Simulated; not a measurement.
# Simulated STM of W2COS MXene, 2 layers, AA, part 2 of 3

What would an STM show on W2COS MXene, 2 layers, AA at several biases?

Plane-wave DFT, PBE-D3(BJ), built-in PAW (the session's first sound run).

So far. Step 2 (Relaxing the slab): The lattice constant a goes from 3.125 to 3.159 Å.

### 3. Band densities for the images

This step: plane-wave DFT, PBE-D3(BJ), built-in PAW; Tersoff-Hamann images.

In the Tersoff-Hamann model the current follows the density of the states between the Fermi level and the bias, at the tip's place. That density is a faint tail, so the mesh is dense, empty bands are added and converged tightly, and narrow windows give the spectrum.

The cell differs from the one that the last finished run ended in (c 58.184 → 29.581 Å).

input.yaml reads:

```yaml
crystal:
  lattice:
    - [3.1592163512, 0.0, 0.0]
    - [-1.5796081756, 2.7359616162, 0.0]
    - [0.0, 0.0, 29.5806703802]
  atoms:
    - { symbol: S, position: [0.3333333333, 0.6666666667, 0.2873498095] }
    - { symbol: W, position: [0.6666666667, 0.3333333333, 0.3432103891] }
    - { symbol: C, position: [0.0, 0.0, 0.3811368406] }
    - { symbol: W, position: [0.3333333333, 0.6666666667, 0.4170638111] }
    - { symbol: O, position: [0.6666666667, 0.3333333333, 0.4548404828] }
    - { symbol: S, position: [0.3333333333, 0.6666666667, 0.545287407] }
    - { symbol: W, position: [0.6666666667, 0.3333333333, 0.6008949275] }
    - { symbol: C, position: [0.0, 0.0, 0.6389613632] }
    - { symbol: W, position: [0.3333333333, 0.6666666667, 0.675046438] }
    - { symbol: O, position: [0.6666666667, 0.3333333333, 0.7126501905] }
kpoints:
  mp_grid: { grid: [24, 24, 1] }
hamiltonian:
  xc: pbe
  dispersion: d3bj
scf:
  occupations: { method: fermi_dirac, width: 0.05 }
  convergence: { dr2_threshold: 1.0e-09 }
  n_extra_bands: 18
efield:
  axis: 3
  dipole_correction: true
  ramp_position: 0.97
  ramp_width: 0.06
output:
  band_densities:
    - { e_range: [-1.2, 0] }
    - { e_range: [-2.0, 0] }
    - { e_range: [-2.8, 0] }
    - { e_range: [0, 1.2] }
    - { e_range: [0, 2.0] }
    - { e_range: [0, 2.8] }
    - { e_range: [-3.0, -2.8] }
    - { e_range: [-2.8, -2.6] }
    - { e_range: [-2.6, -2.4] }
    - { e_range: [-2.4, -2.2] }
    - { e_range: [-2.2, -2.0] }
    - { e_range: [-2.0, -1.8] }
    - { e_range: [-1.8, -1.6] }
    - { e_range: [-1.6, -1.4] }
    - { e_range: [-1.4, -1.2] }
    - { e_range: [-1.2, -1.0] }
    - { e_range: [-1.0, -0.8] }
    - { e_range: [-0.8, -0.6] }
    - { e_range: [-0.6, -0.4] }
    - { e_range: [-0.4, -0.2] }
    - { e_range: [-0.2, 0.0] }
    - { e_range: [0.0, 0.2] }
    - { e_range: [0.2, 0.4] }
    - { e_range: [0.4, 0.6] }
    - { e_range: [0.6, 0.8] }
    - { e_range: [0.8, 1.0] }
    - { e_range: [1.0, 1.2] }
    - { e_range: [1.2, 1.4] }
    - { e_range: [1.4, 1.6] }
    - { e_range: [1.6, 1.8] }
    - { e_range: [1.8, 2.0] }
    - { e_range: [2.0, 2.2] }
    - { e_range: [2.2, 2.4] }
    - { e_range: [2.4, 2.6] }
    - { e_range: [2.6, 2.8] }
    - { e_range: [2.8, 3.0] }
  band_residual_tolerance: 0.0001
  dos: { projected: true, e_range: [-5, 4] }
  write_potential: true
  write_density: true
  volumetric_format: npy
```

Launch:

```
dft run input.yaml --threads 2 --pin off --max-ram 3072MiB --backend cpu --events-out ev --progress --plain --runs-dir out
```

Numbers of over 12 decimals in the logs are rounded to 6 here.

Log:

```text
[...]
Crystal: 10 atoms, lattice volume = 255.680 Å³
Basis set: ecut = 420 eV, 4935 PW (Γ)
Bands: 62, of which v1, the nominal top of the filled ones, is band 44 counted from 1 (43 counted from 0)
Symmetry: 6 space group operations
[...]
k-points: 61 of 576 (time reversal used)
[...]
SCF iter   1: F=—  HF=-44984.051458 eV  |F-HF|=—  |Δ(HF+E_count)|=         —  Δρ=9.53e-3  dr2=3.68e0  ethr=1.77e-3  p=-0.015 e·Å  D=-1.07e-2 V/Å  ΔV_dip=0.32 eV  dr2_dipole=1.98e0  V_vac-E_F(+/−)=5.62/5.30 eV  ⟨swp⟩=9.1  Hψ=20676  notcnv=0  defer=166
efield: sawtooth ramp at fractional position 0.9700 (set: `efield.ramp_position`, or a place that a band, a saddle search or an elastic batch's reference lends), width 0.0600; the density the first Hamiltonian is built on has a dipole p = -0.015 e·Å; the dipole correction subtracts the counter field D = -1.07e-2 V/Å, which shifts the + side's vacuum level by +0.32 eV against the − side's; the planar-averaged density in the ramp window peaks in size at 2.4e-5 e/Å³
[...]
SCF iter   2: F=—  HF=-44983.987414 eV  |F-HF|=—  |Δ(HF+E_count)|=   6.40e-2  Δρ=5.49e-3  dr2=1.61e-1  ethr=1.77e-3  p=-0.041 e·Å  D=-2.90e-2 V/Å  ΔV_dip=0.86 eV  dr2_dipole=7.98e-4  V_vac-E_F(+/−)=5.83/4.97 eV  ⟨swp⟩=2.0  Hψ=4914  notcnv=0  defer=465
[...]
SCF iter  10: F=-44983.969163 eV  HF=-44983.969163 eV  |F-HF|=1.31e-10  |Δ(HF+E_count)|=  7.86e-10  Δρ=1.42e-7  dr2=3.47e-11  ethr=1.14e-12  p=-0.041 e·Å  D=-2.89e-2 V/Å  ΔV_dip=0.86 eV  dr2_dipole=8.66e-13  V_vac-E_F(+/−)=5.77/4.92 eV  ⟨swp⟩=20.3  Hψ=18745  notcnv=0
SCF 1 converged in 10 iterations: F = -44983.969163 eV  dr2 = 3.47e-11
[...]
NSCF: frozen V_eff on 12 k-points
efield: sawtooth ramp at fractional position 0.9700 (kept from the solve that this one continues, or follows in the run), width 0.0600; the density the first Hamiltonian is built on has a dipole p = -0.041 e·Å; the dipole correction subtracts the counter field D = -2.89e-2 V/Å, which shifts the + side's vacuum level by +0.86 eV against the − side's; the planar-averaged density in the ramp window peaks in size at 1.3e-6 e/Å³
[...]
SCF converged after 10 iterations
Free energy (F): -44983.969163 eV
[...]
Internal energy: -44983.944497 eV  (E = F + TS)
E sigma→0 (E₀):  -44983.956830 eV
Entropy (-TS):   -0.024666 eV (-2.467 meV/atom)
Fermi energy:    5.259001 eV
Dipole field:    D = -0.028925 V/Å  (p = -0.040871 e·Å, saw-weighted, corrected)
Work function:   Φ+ = 5.7729 eV   Φ− = 4.9173 eV
Levels:          The Fermi level and band energies are counted from a zero that moves with the ramp; work functions are not
[...]
--- Band table (eV; the first three rows and the last of 61) ---
  k-point 0: bands = [... 40 lower, 3.9630, 3.9630, 4.0067, 4.0067, 4.1237, 4.2455, 5.8946, 5.8946, ... 14 higher]
  k-point 1: bands = [... 40 lower, 3.7531, 3.7888, 4.0200, 4.0681, 4.3455, 4.4367, 5.9132, 5.9205, ... 14 higher]
  k-point 2: bands = [... 40 lower, 3.4677, 3.5263, 4.1431, 4.2001, 4.5813, 4.6887, 5.9585, 5.9635, ... 14 higher]
  k-point 60: bands = [... 40 lower, 4.2707, 4.4712, 4.5701, 4.6642, 4.9188, 4.9778, 6.6126, 6.7868, ... 14 higher]
--- Band densities, each state counted as filled ---
  window                                       electrons  max residual (eV)  cut levels
  e_range: [-1.2, 0]                            3.777778             4.8e-6           0
  e_range: [-2, 0]                              5.791667             4.8e-6           0
  e_range: [-2.8, 0]                            8.829861             4.8e-6           0
  e_range: [0, 1.2]                             5.937500             4.7e-5           0
  e_range: [0, 2]                              14.506944             4.7e-5           0
  e_range: [0, 2.8]                            18.659722             4.7e-5           0
  e_range: [-3, -2.8]                           1.000000             3.8e-6           0
  e_range: [-2.8, -2.6]                         0.736111             3.7e-6           0
  e_range: [-2.6, -2.4]                         0.843750             3.9e-6           0
  e_range: [-2.4, -2.2]                         0.729167             3.9e-6           0
  e_range: [-2.2, -2]                           0.729167             3.5e-6           0
  e_range: [-2, -1.8]                           0.666667             3.3e-6           0
  e_range: [-1.8, -1.6]                         0.416667             3.5e-6           0
  e_range: [-1.6, -1.4]                         0.375000             3.8e-6           0
  e_range: [-1.4, -1.2]                         0.555556             3.7e-6           0
  e_range: [-1.2, -1]                           0.777778             3.8e-6           0
  e_range: [-1, -0.8]                           0.736111             3.9e-6           0
  e_range: [-0.8, -0.6]                         0.534722             3.9e-6           0
  e_range: [-0.6, -0.4]                         0.652778             3.7e-6           0
  e_range: [-0.4, -0.2]                         0.451389             3.7e-6           0
  e_range: [-0.2, 0]                            0.625000             4.8e-6           0
  e_range: [0, 0.2]                             0.729167             4.4e-5           0
  e_range: [0.2, 0.4]                           0.687500             4.7e-5           0
  e_range: [0.4, 0.6]                           0.854167             3.6e-5           0
  e_range: [0.6, 0.8]                           1.993056             3.2e-5           0
  e_range: [0.8, 1]                             1.000000             3.5e-5           0
  e_range: [1, 1.2]                             0.673611             3.0e-5           0
  e_range: [1.2, 1.4]                           1.423611             3.3e-5           0
  e_range: [1.4, 1.6]                           1.673611             3.4e-5           0
  e_range: [1.6, 1.8]                           2.729167             3.2e-5           0
  e_range: [1.8, 2]                             2.743056             2.6e-5           0
  e_range: [2, 2.2]                             1.590278             3.3e-5           0
  e_range: [2.2, 2.4]                           1.729167             3.4e-5           0
  e_range: [2.4, 2.6]                           0.354167             2.3e-5           0
  e_range: [2.6, 2.8]                           0.479167             3.4e-5           0
  e_range: [2.8, 3]                             0.750000             3.5e-5           0
```

It took 81 s on 2 threads of Arm Neoverse V2, shared host; peak memory 1.2 GiB; 2.7 min of CPU time.

The column dr2 measures how far the density is from self-consistency, as an energy; F and HF (Harris–Foulkes) agree once it is small.

Numbers from this step:

| Quantity | Value |
| --- | --- |
| energy at zero smearing | -44983.9568 eV |
| work function, upper face | 5.773 eV |
| work function, lower face | 4.917 eV |
| dipole along the normal | -0.04087 e·Å |
| decay constant at -1.2 V | 1.348 Å⁻¹ |
| decay constant at -2 V | 1.389 Å⁻¹ |
| decay constant at -2.8 V | 1.428 Å⁻¹ |
| decay constant at +1.2 V | 1.298 Å⁻¹ |
| decay constant at +2 V | 1.187 Å⁻¹ |
| decay constant at +2.8 V | 1.091 Å⁻¹ |
| step between the vacuum levels | 0.8556 eV |

Tip height over the top atom over a1 and a2. Constant current at the density 7.907e-07 e/Å^3, sample bias +1.2 V.

Ten even steps from '_' (3.965 Å) to '@' (4.019 Å):
```
______..::--++++**##%%%%%%%%##**++++--::..______
____..::--==++**####%%%%%%####**++==--::..______
....::--==++**####%%%%%%%%####**++==--::....____
::::--==++**####%%%%%%%%%%####**++==--::::......
----==++**####%%%%%%%%%%%%####**++==----::::::::
==++++**####%%%%%%@@%%%%%%####**++++==----------
++++**####%%%%@@@@@@@@%%%%####**++++++========++
****####%%%%%%@@@@@@%%%%%%####******++++++++++**
######%%%%%%@@@@@@@@%%%%%%########************##
##%%%%%%%%%%%%@@%%%%%%%%%%%%####################
%%%%%%%%%%%%%%%%%%%%%%%%%%%%%%%%%%%%%%%%%%%%%%%%
%%%%%%%%%%%%%%%%%%%%%%%%%%%%%%%%%%%%%%%%%%%%%%%%
%%%%################%%%%%%%%%%@@@@@@@@@@@@%%%%%%
######################%%%%%%@@@@@@@@@@@@@@%%%%%%
##****************####%%%%@@@@@@@@@@@@@@@@%%%%##
**++++++++++++++**####%%%%@@@@@@@@@@@@@@%%%%####
++++========++++****##%%%%@@@@@@@@@@@@%%%%##****
==----------==++++**##%%%%@@@@@@@@@@%%%%##**++++
--::::::::----==++**##%%%%@@@@@@@@%%%%##**++==--
::......::::--==++**##%%%%@@@@@@%%%%##**++==--::
..____....::--==++**##%%%%%%%%%%%%##**++==--::..
________..::--==++**##%%%%%%%%%%##**++==--::..__
________..::--++**####%%%%%%%%####**++--::..____
______..::--==++**####%%%%%%####**++==--::..____
```
Columns: a1 from 0 to 0.958; rows upwards: a2 from 0 to 0.958.

Tip height over the top atom over a1 and a2. Constant current at the density 7.776e-06 e/Å^3, sample bias +2.8 V.

Ten even steps from '_' (3.990 Å) to '@' (4.016 Å):
```
________....::------========------::....________
______......::::--------------::::......________
____........::::::--------::::::........________
..........::::::::::::::::::::::................
........::::::::::::::::::::::::................
::::::::::::::..........::::::::::::::::::::::::
----::::::::............::::::::----------------
------::::::..........::::::------==============
==------::::........::::------====++++++++++++==
====----::::......::::----====++++**********++++
++==----::::....::::----==++++******####******++
++==----::::::::::----==++++****##%%%%%%##****++
++==--::::::::::::--==++++**##%%%%%%%%%%%%##**++
==----::::::::::----==++**##%%%%@@@@@@%%%%##**++
==--::::::::::::--==++****%%%%@@@@@@@@%%%%****++
----::......::----==++**##%%@@@@@@@@@@%%##**++==
--::........::--==++****%%%%@@@@@@@@%%%%****++==
::..........::--==++**##%%%%@@@@@@%%%%##**++==--
............::--==++**##%%%%%%%%%%%%##**++==--::
..______....::--==++****##%%%%%%##****++==--::..
________....::--==++******####******++==--::....
________....::--==++++**********++++==--::....__
________....::--====++++++++++++====--::....____
________....::----====++++++====----::....______
```
Columns: a1 from 0 to 0.958; rows upwards: a2 from 0 to 0.958.

Tip height over the top atom over a1 and a2. Constant current at the density 1.189e-04 e/Å^3, sample bias +2 V.

Ten even steps from '0' (2.39 Å) to '9' (2.62 Å):
```
000112234445544432211000
000112233444443322110000
011122233333333222111000
111222233333332222111111
222222233333322222222222
322222333333322222333333
333333333333333333344443
443333333333333444455544
544333333333344555666655
544333333333445566777665
554333333334556677777766
554333333345567788888776
544332233445678899998876
543322233456788999998876
543222234556789999998765
432222234567899999998765
322222234567899999987654
321112334677899999877643
211112345677899998776543
110112345677888887765432
000012345667788776654321
000012344566777665443210
000012334556666554332100
000012334555555543321000
```
Columns: a1 from 0 to 0.958; rows upwards: a2 from 0 to 0.958.

Tip height over the top atom over a1 and a2. Constant current at the density 8.814e-07 e/Å^3, sample bias -2.8 V.

Ten even steps from '_' (3.95 Å) to '@' (4.06 Å):
```
::::::::----------============----------::::::::
::::::::::::----------------------::::::::::::::
--::::::::::::::::::::::::::::::::::::::::------
----::::::::::..............::::::::::----------
----::::::......________......::::::------------
------::::....__________....::::------==========
==----::....____________....::----====++++++++==
==----::..______________..::----==++++++++++++++
====--::..____________..::--====++************++
++==--::..__________..::--==++++****######****++
++==--::..________..::--==++****####%%%%####****
++==--::..........::--==++**####%%%%%%%%%%####**
++==--::........::--==++**####%%%%@@@@%%%%####**
++==--::::..::::--==++**####%%@@@@@@@@@@%%####**
==----::::::::----==++**##%%@@@@@@@@@@@@%%##**++
==----::::::----==++**##%%%%@@@@@@@@@@%%%%##**++
==--::::::::--==++****##%%@@@@@@@@@@@@%%##****++
----::::::----==++**##%%%%@@@@@@@@@@%%%%##**++==
----::::----==++++**##%%%%%%@@@@%%%%%%##**++++==
--::::::----==++++**####%%%%%%%%%%####**++++==--
--::::------==++++****############****++++==----
::::::------==++++******######******++++==------
::::::------====++++++********++++++====------::
::::::--------======++++++++++======--------::::
```
Columns: a1 from 0 to 0.958; rows upwards: a2 from 0 to 0.958.

Density over a1 and a2. Constant height 4 Å over the top atom, sample bias +2 V.

Values in units of 1e-6 e/Å³, 12 rows by 16 columns, each cell a mean:
```
3.1 3.1 3.1 3.2 3.2 3.2 3.2 3.2 3.2 3.2 3.2 3.2 3.2 3.1 3.1 3.1
3.1 3.1 3.2 3.2 3.2 3.2 3.2 3.2 3.2 3.2 3.2 3.2 3.2 3.1 3.1 3.1
3.2 3.2 3.2 3.2 3.2 3.2 3.2 3.2 3.2 3.2 3.2 3.2 3.2 3.2 3.2 3.2
3.2 3.2 3.2 3.2 3.1 3.1 3.1 3.2 3.2 3.2 3.2 3.2 3.3 3.3 3.3 3.3
3.3 3.2 3.2 3.2 3.1 3.1 3.2 3.2 3.2 3.3 3.3 3.3 3.3 3.3 3.3 3.3
3.3 3.2 3.2 3.2 3.2 3.2 3.2 3.2 3.3 3.3 3.4 3.4 3.4 3.4 3.4 3.3
3.3 3.2 3.2 3.2 3.2 3.2 3.2 3.3 3.4 3.4 3.5 3.5 3.5 3.5 3.4 3.3
3.2 3.2 3.2 3.2 3.2 3.2 3.3 3.4 3.4 3.5 3.5 3.5 3.5 3.4 3.4 3.3
3.2 3.2 3.2 3.2 3.2 3.3 3.3 3.4 3.5 3.5 3.5 3.5 3.4 3.4 3.3 3.3
3.2 3.1 3.1 3.2 3.2 3.3 3.3 3.4 3.4 3.5 3.5 3.4 3.4 3.3 3.3 3.2
3.1 3.1 3.1 3.2 3.2 3.3 3.3 3.4 3.4 3.4 3.4 3.3 3.3 3.2 3.2 3.1
3.1 3.1 3.1 3.2 3.2 3.2 3.3 3.3 3.3 3.3 3.3 3.3 3.2 3.2 3.1 3.1
```
Columns: a1 from 0 to 0.958; rows upwards: a2 from 0 to 0.958.

The local density of states 4 A over the top atom by energy, zero at the Fermi level; values in e/(Å³ eV):

| energy (eV) | mean over the cell | over O (atom 10) | over W (atom 9) | over C (atom 8) |
| --- | --- | --- | --- | --- |
| -2.90 | 2.9e-7 | 4.1e-7 | 2.0e-7 | 2.7e-7 |
| -2.70 | 1.5e-7 | 1.8e-7 | 1.3e-7 | 1.4e-7 |
| -2.30 | 2.6e-7 | 3.3e-7 | 2.0e-7 | 2.5e-7 |
| -2.10 | 1.2e-7 | 1.9e-7 | 6.7e-8 | 1.2e-7 |
| -1.70 | 9.7e-8 | 1.5e-7 | 5.2e-8 | 9.5e-8 |
| -1.50 | 7.4e-8 | 1.1e-7 | 4.4e-8 | 6.8e-8 |
| -1.10 | 3.3e-7 | 3.9e-7 | 2.9e-7 | 3.2e-7 |
| -0.90 | 3.1e-7 | 3.8e-7 | 2.8e-7 | 2.9e-7 |
| -0.50 | 4.0e-7 | 4.7e-7 | 3.7e-7 | 3.7e-7 |
| -0.30 | 6.2e-7 | 6.8e-7 | 5.9e-7 | 5.9e-7 |
| -0.10 | 7.7e-7 | 8.7e-7 | 7.3e-7 | 7.1e-7 |
| 0.30 | 8.2e-7 | 9.4e-7 | 7.9e-7 | 7.4e-7 |
| 0.50 | 4.0e-7 | 4.6e-7 | 4.2e-7 | 3.1e-7 |
| 0.90 | 8.1e-7 | 7.6e-7 | 8.7e-7 | 8.1e-7 |
| 1.10 | 7.5e-7 | 7.4e-7 | 7.9e-7 | 7.2e-7 |
| 1.50 | 1.1e-6 | 1.3e-6 | 9.0e-7 | 1.0e-6 |
| 1.70 | 4.5e-6 | 4.8e-6 | 4.2e-6 | 4.4e-6 |
| 2.10 | 6.4e-6 | 6.5e-6 | 6.4e-6 | 6.4e-6 |
| 2.30 | 6.5e-6 | 6.4e-6 | 6.5e-6 | 6.5e-6 |
| 2.70 | 6.6e-6 | 6.6e-6 | 6.7e-6 | 6.6e-6 |
| 2.90 | 4.4e-6 | 4.5e-6 | 4.3e-6 | 4.3e-6 |

States from 0 to 1.2 eV. The planar mean of the window's density by height over the top atom:

```csv
height over the top atom (Å),planar mean of the window's density (e/Å³)
1.50,5.5e-4
1.75,2.8e-4
2.00,1.4e-4
2.25,7.5e-5
2.50,3.9e-5
2.75,2.0e-5
3.00,1.1e-5
3.25,5.6e-6
3.50,2.9e-6
3.75,1.5e-6
4.00,7.9e-7
4.25,4.1e-7
4.50,2.2e-7
4.75,1.1e-7
5.00,5.9e-8
5.25,3.1e-8
5.50,1.6e-8
5.75,8.7e-9
6.00,4.6e-9
6.25,2.4e-9
6.50,1.3e-9
6.75,6.8e-10
```

(Part 2 of 3 ends here.)

[Logs are printed without paths, hosts, clocks, repeated set-up lines and the standing remarks that a program may print on its own settings, such as how far it seeks lower states.]

[Hosts, paths, dates, database ids (printed as entryN), source tags and the programs' standing remarks are cut or masked in the printed files.]
